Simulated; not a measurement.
# Li2PdSeO (built on the sites of a database entry of Li2PdO2): cost and accuracy of phonon frequencies, part 4 of 4

Aim: how much do the phonons of Li2PdSeO (built on the sites of a database entry of Li2PdO2) hang on the functional and the potentials, and what does each cost?

DFT PBEsol, scalar-relativistic, plane waves, PAW (the session's first sound run).

So far, highest optical mode at the zone centre (no LO-TO term) (cm⁻¹): step 5 (phonons at this level, cutoff 420 eV, level PBEsol, PAW) 458; step 7 (LDA, PAW, cell volume -4.4 %) 488; step 9 (PBE, PAW, cell volume +4.1 %) 438; step 11 (revPBE, PAW, cell volume +7.8 %) 415; step 13 (LDA norm-conserving, cell volume -4.5 %, cutoff 1170.09 eV) 490.

The structure was built from a prototype and need not be the compound's stable phase.

## (14) Relaxation at the next level, cutoff 420 eV, level RPBE, PAW

RPBE binds more weakly than PBE, so it marks the soft end of the GGA family. The cell is relaxed at this level first, starting from the base cell; the level goes from PBEsol, PAW to RPBE, PAW.

This step: DFT RPBE, scalar-relativistic, plane waves, PAW.

Input file input.yaml:

```yaml
crystal:
  lattice:
    - [-1.6022193188, 1.982518069, 5.8115202228]
    - [1.6022193188, -1.982518069, 5.8115202228]
    - [1.6022193188, 1.982518069, -5.8115202228]
  atoms:
    - { symbol: Li, position: [0.3595130836, 0.3595130836, 0.0] }
    - { symbol: Li, position: [0.7354688706, 0.7354688706, 0.0] }
    - { symbol: Pd, position: [-0.0385392393, -0.0385392393, 0.0] }
    - { symbol: Se, position: [0.1092724978, 0.6092724978, 0.5] }
    - { symbol: O, position: [0.8342847872, 0.3342847872, 0.5] }
kpoints:
  mp_grid: { grid: [12, 12, 12] }
hamiltonian:
  xc: rpbe
scf:
  occupations: { method: gaussian, width: 0.01 }
output:
  forces: true
  stress: true
  eigenvalues: true
relax:
  adjacent_minimum: "off"
  f_tol: 0.001
  max_steps: 60
  cell: { stress_tol: 0.01 }
```

The run is started by

```console
> dft run input.yaml --threads 8 --pin off --max-ram 14336MiB --backend cpu --events-out ev --progress --plain --runs-dir out
```

Numbers of over 12 decimals in the logs are rounded to 6 here.

Output:

```text
[...]
Crystal: 5 atoms, lattice volume = 73.840 Å³
Basis set: ecut = 420 eV, 1465 PW (Γ), FFT grids on a1+a3, a2+a3, a3, exchange–correlation on 54×48×90 points (8 copies of the dense FFT grid, shifted against one another)
Bands: 28, of which v1, the nominal top of the filled ones, is band 23 counted from 1 (22 counted from 0)
Symmetry: 4 space group operations
[...]
cell:  # Å, volume = 80.1764 Å³
    - [-1.654002, 2.021946, 5.993504]
    - [1.654002, -2.021946, 5.993504]
    - [1.654002, 2.021946, -5.993504]
  atoms:
    - { symbol: Li, position: [0.362361, 0.362361, 0.0] }
    - { symbol: Li, position: [0.735245, 0.735245, 0.0] }
    - { symbol: Pd, position: [-0.038051, -0.038051, 0.0] }
    - { symbol: Se, position: [0.106036, 0.606036, 0.500000] }
    - { symbol: O, position: [0.834410, 0.334410, 0.5] }
[key lines of the parts left out:]
SCF converged after 9 iterations
Free energy (F): -13438.402485 eV
Fermi energy:    7.231721 eV
P = ⅓ Tr σ = 0.0014 GPa (0.014 kbar)
```

Elapsed: 96 s, on 8 threads of Arm Neoverse V2, shared host; peak memory 0.86 GiB.

The volume is 16.04 Å³/atom, +8.6 % against the base level.

## (15) Phonons at this level, cutoff 420 eV, level RPBE, PAW

Phonons at this level's own cell.

Input file input.yaml:

```yaml
crystal:
  lattice:
    - [-1.6540020468, 2.021945958, 5.993504172]
    - [1.6540020468, -2.021945958, 5.993504172]
    - [1.6540020468, 2.021945958, -5.993504172]
  atoms:
    - { symbol: Li, position: [0.3623608002, 0.3623608002, 0.0] }
    - { symbol: Li, position: [0.7352445301, 0.7352445301, 0.0] }
    - { symbol: Pd, position: [-0.0380512728, -0.0380512728, 0.0] }
    - { symbol: Se, position: [0.1060356892, 0.6060356892, 0.5] }
    - { symbol: O, position: [0.8344102531, 0.3344102531, 0.5] }
kpoints:
  mp_grid: { grid: [12, 12, 12] }
hamiltonian:
  xc: rpbe
scf:
  occupations: { method: gaussian, width: 0.01 }
output:
  eigenvalues: true
phonons:
  method: dfpt
```

Output:

```text
[...]
Crystal: 5 atoms, lattice volume = 80.176 Å³
Basis set: ecut = 420 eV, 1567 PW (Γ), exchange–correlation on 90×90×90 points (8 copies of the dense FFT grid, shifted against one another)
Bands: 28, of which v1, the nominal top of the filled ones, is band 23 counted from 1 (22 counted from 0)
Symmetry: 4 space group operations
k-points: 280 of 1728 (time reversal used)
[...]
k-point 1: bands = [... 19 lower, 5.1481, 5.3438, 5.7126, 6.5888, 8.7325, 9.1474, 12.2876, 13.6998, ... 1 higher]
  k-point 2: bands = [... 19 lower, 5.1247, 5.5059, 5.7968, 6.4578, 8.2869, 9.6828, 12.7552, 13.4718, ... 1 higher]
  k-point 279: bands = [... 19 lower, 5.0353, 5.1877, 5.2659, 6.9426, 9.3611, 10.6797, 11.7011, 12.8529, ... 1 higher]
[...]
ASR residual: 9.080e-5 → 0.000e0 eV/Å²; symmetrization residual: 1.122e-6 eV/Å²
  ASR residual per site (eV/Å²): 1.28e-5 1.83e-5 9.08e-5 2.34e-5 8.19e-5
[...]
[key lines of the parts left out:]
SCF converged after 13 iterations
Free energy (F): -13438.402485 eV
Fermi energy:    7.231722 eV
```

Run time: 3.3 min. Hardware: 8 threads; peak memory 2.3 GiB.

Without the LO-TO term. Patterns of degenerate modes are one choice out of their space. The modes at Γ (shares of kinetic energy by element, %):

| mode | frequency (cm⁻¹) | symmetry | Li % | Pd % | Se % | O % |
| --- | --- | --- | --- | --- | --- | --- |
| 1 | 0.0 | acoustic | 6 | 49 | 37 | 7 |
| 2 | 0.0 | acoustic | 6 | 49 | 37 | 7 |
| 3 | 0.0 | acoustic | 6 | 49 | 37 | 7 |
| 4 | 74.4 | B2 | 3 | 29 | 59 | 8 |
| 5 | 157.6 | B1 | 67 | 1 | 15 | 17 |
| 6 | 167.3 | A1 | 88 | 1 | 7 | 4 |
| 7 | 194.2 | B2 | 19 | 21 | 0 | 60 |
| 8 | 239.0 | B1 | 20 | 37 | 43 | 0 |
| 9 | 256.1 | A1 | 2 | 43 | 55 | 0 |
| 10 | 264.2 | B1 | 87 | 7 | 5 | 1 |
| 11 | 334.9 | B1 | 20 | 6 | 0 | 74 |
| 12 | 366.6 | A1 | 27 | 7 | 1 | 65 |
| 13 | 374.3 | B2 | 75 | 0 | 1 | 24 |
| 14 | 386.4 | A1 | 76 | 0 | 0 | 24 |
| 15 | 410.9 | B2 | 97 | 0 | 3 | 0 |

The highest optical mode at the zone centre (no LO-TO term) is 410.9 cm⁻¹, -47.3 cm⁻¹ against the base run, at a volume +8.6 % from the base. Acoustic zeros apart, the lowest mode solved is real, 74.4 cm⁻¹.

## (16) Side by side

Times are for 8 threads of Arm Neoverse V2, shared host. The runs compared:

| no. | level | highest optical mode at the zone centre (no LO-TO term) (cm⁻¹) | volume per atom (Å³) | lowest optical zone-centre mode (cm⁻¹) | time | memory (GiB) |
| --- | --- | --- | --- | --- | --- | --- |
| 1 | PBEsol, PAW | 458.3 | 14.77 | 68.38 | 3.1 min | 2.2 |
| 2 | LDA, PAW | 488.3 | 14.11 | 67.91 | 2.9 min | 2.1 |
| 3 | PBE, PAW | 437.7 | 15.38 | 72.12 | 3.1 min | 2.3 |
| 4 | revPBE, PAW | 414.6 | 15.92 | 74.01 | 3.2 min | 2.3 |
| 5 | LDA, NC | 490.5 | 14.11 | 67.7 | 12 min | 6.0 |
| 6 | RPBE, PAW | 410.9 | 16.04 | 74.4 | 3.3 min | 2.3 |

## (17) The ladder

All rungs together, with their cost.

Cost is the CPU time of the rung's last relaxation and its phonon run. Ladder, by row:

| level | volume (Å³/atom) | gap on mesh (eV) | highest optical mode at Γ (cm⁻¹) | lowest solved mode, acoustic zeros apart (cm⁻¹) | highest frequency (cm⁻¹) | zero-point energy (eV/cell) | mean ε∞ | core-minutes |
| --- | --- | --- | --- | --- | --- | --- | --- | --- |
| PBEsol, PAW | 14.77 | 0.103 | 458.3 | 68.4 | – | – | – | 28.1 |
| LDA, PAW | 14.11 | 0.045 | 488.3 | 67.9 | – | – | – | 31.9 |
| PBE, PAW | 15.38 | 0.098 | 437.7 | 72.1 | – | – | – | 33.8 |
| revPBE, PAW | 15.92 | 0.149 | 414.6 | 74 | – | – | – | 34.3 |
| LDA, NC | 14.11 | 0.03 | 490.5 | 67.7 | – | – | – | 119.9 |
| RPBE, PAW | 16.04 | 0.147 | 410.9 | 74.4 | – | – | – | 36.8 |

## (18) Summary of results

* highest optical mode at the zone centre (no LO-TO term), PBEsol, PAW: 458 cm⁻¹
* highest optical mode at the zone centre (no LO-TO term), LDA, PAW: 488 cm⁻¹
* highest optical mode at the zone centre (no LO-TO term), PBE, PAW: 438 cm⁻¹
* highest optical mode at the zone centre (no LO-TO term), revPBE, PAW: 415 cm⁻¹
* highest optical mode at the zone centre (no LO-TO term), LDA, NC: 490 cm⁻¹
* highest optical mode at the zone centre (no LO-TO term), RPBE, PAW: 411 cm⁻¹

**Reading.** Across the rungs the highest optical mode at the zone centre (no LO-TO term) spans 411 cm⁻¹ (RPBE, PAW) to 490 cm⁻¹ (LDA, NC), a spread of 17.4 % of the base value, while the cell spans 14.11 (LDA, NC) to 16.04 Å³/atom (RPBE, PAW). Rung by rung, a larger cell goes with a softer mode, which suggests that volume drives much of the spread. The phonon runs cost from 22 min (LDA, PAW) to 1.5 h (LDA, NC) of CPU time. The lowest optical mode at Γ spans 68 cm⁻¹ (LDA, NC) to 74 cm⁻¹ (RPBE, PAW). The gap on the mesh is under 0.05 eV for LDA, PAW and LDA, NC and larger for the other rungs. With no gap, or one that is small against the smearing, the frequencies hang on the k mesh and the smearing, most of all near Kohn anomalies. The starting cell was built on a prototype and not taken from a measurement, so the phase need not exist. These are harmonic frequencies at zero temperature: anharmonic shifts, linewidths and thermal expansion are left out.

[Logs are printed without paths, hosts, clocks, repeated set-up lines and the standing remarks that a program may print on its own settings, such as how far it seeks lower states.]

[Hosts, paths, dates, database ids (printed as entryN), source tags and the programs' standing remarks are cut or masked in the printed files.]
